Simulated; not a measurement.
Computed results, one entry a study.

### How much does Sc in Co(0001), 2x2 scatter?

The cell holds 64 atoms: 63 Co and 1 Sc. Cell: a = 5.011 Å, b = 5.011 Å, c = 32.714 Å, α = 90.0°, β = 90.0°, γ = 120.0°. It derives from Co. Regions: lead, 40 atoms (40 Co); scattering region, 24 atoms (23 Co and 1 Sc). The structure is stacked along c, and the current runs across the ab planes.

| Quantity | Value |
| --- | --- |
| method | plane-wave DFT, PBE, PAW files, collinear spin; ballistic transport by layer matching (Landauer), zero bias; PAW set soft_1 (and 1 further level or step) |
| program | unnamed code |
| settings of one run | cutoff 420 eV, 5×5×1 k-mesh, Fermi-Dirac occupations, smearing width 0.1 eV, face Co(0001), defect Sc, site substitutional, lateral cell 2x2, PAW set soft 1, starting moments on Co, summing to 126 μB |
| cost | 1 run, 28 min in all on 4 threads of Arm Neoverse V1, shared host (the runs of this entry) |
| notes | The run is spin-polarised, with a total moment of 102.81 μB a cell (absolute 113.62). The program’s warnings: slots ram shed. One magnetic start was tried, and the two spins conduct in parallel without mixing. |
| share of channels that pass, rigid | 0.720 |
| area resistance, rigid | 0.245 fΩ m² |
| resistivity per at.% from the area resistance, times 3/4, rigid | 3.59 µΩ cm |

The plane of defects adds 0.24 fΩ m². Scaled to one atomic per cent that is 4.8 µΩ cm as it stands and 3.6 with the factor 3/4 for isotropic scattering on a spherical Fermi surface; with the reflection in place of the resistance taken as linear in the density it would be 2.6. These are rough estimates of the dilute value, not bounds. One Sc in each 2x2 cell reflects 28 % of the lead's channels.

[Hosts, paths, dates, database ids (printed as entryN), source tags and the programs' standing remarks are cut or masked in the printed files.]
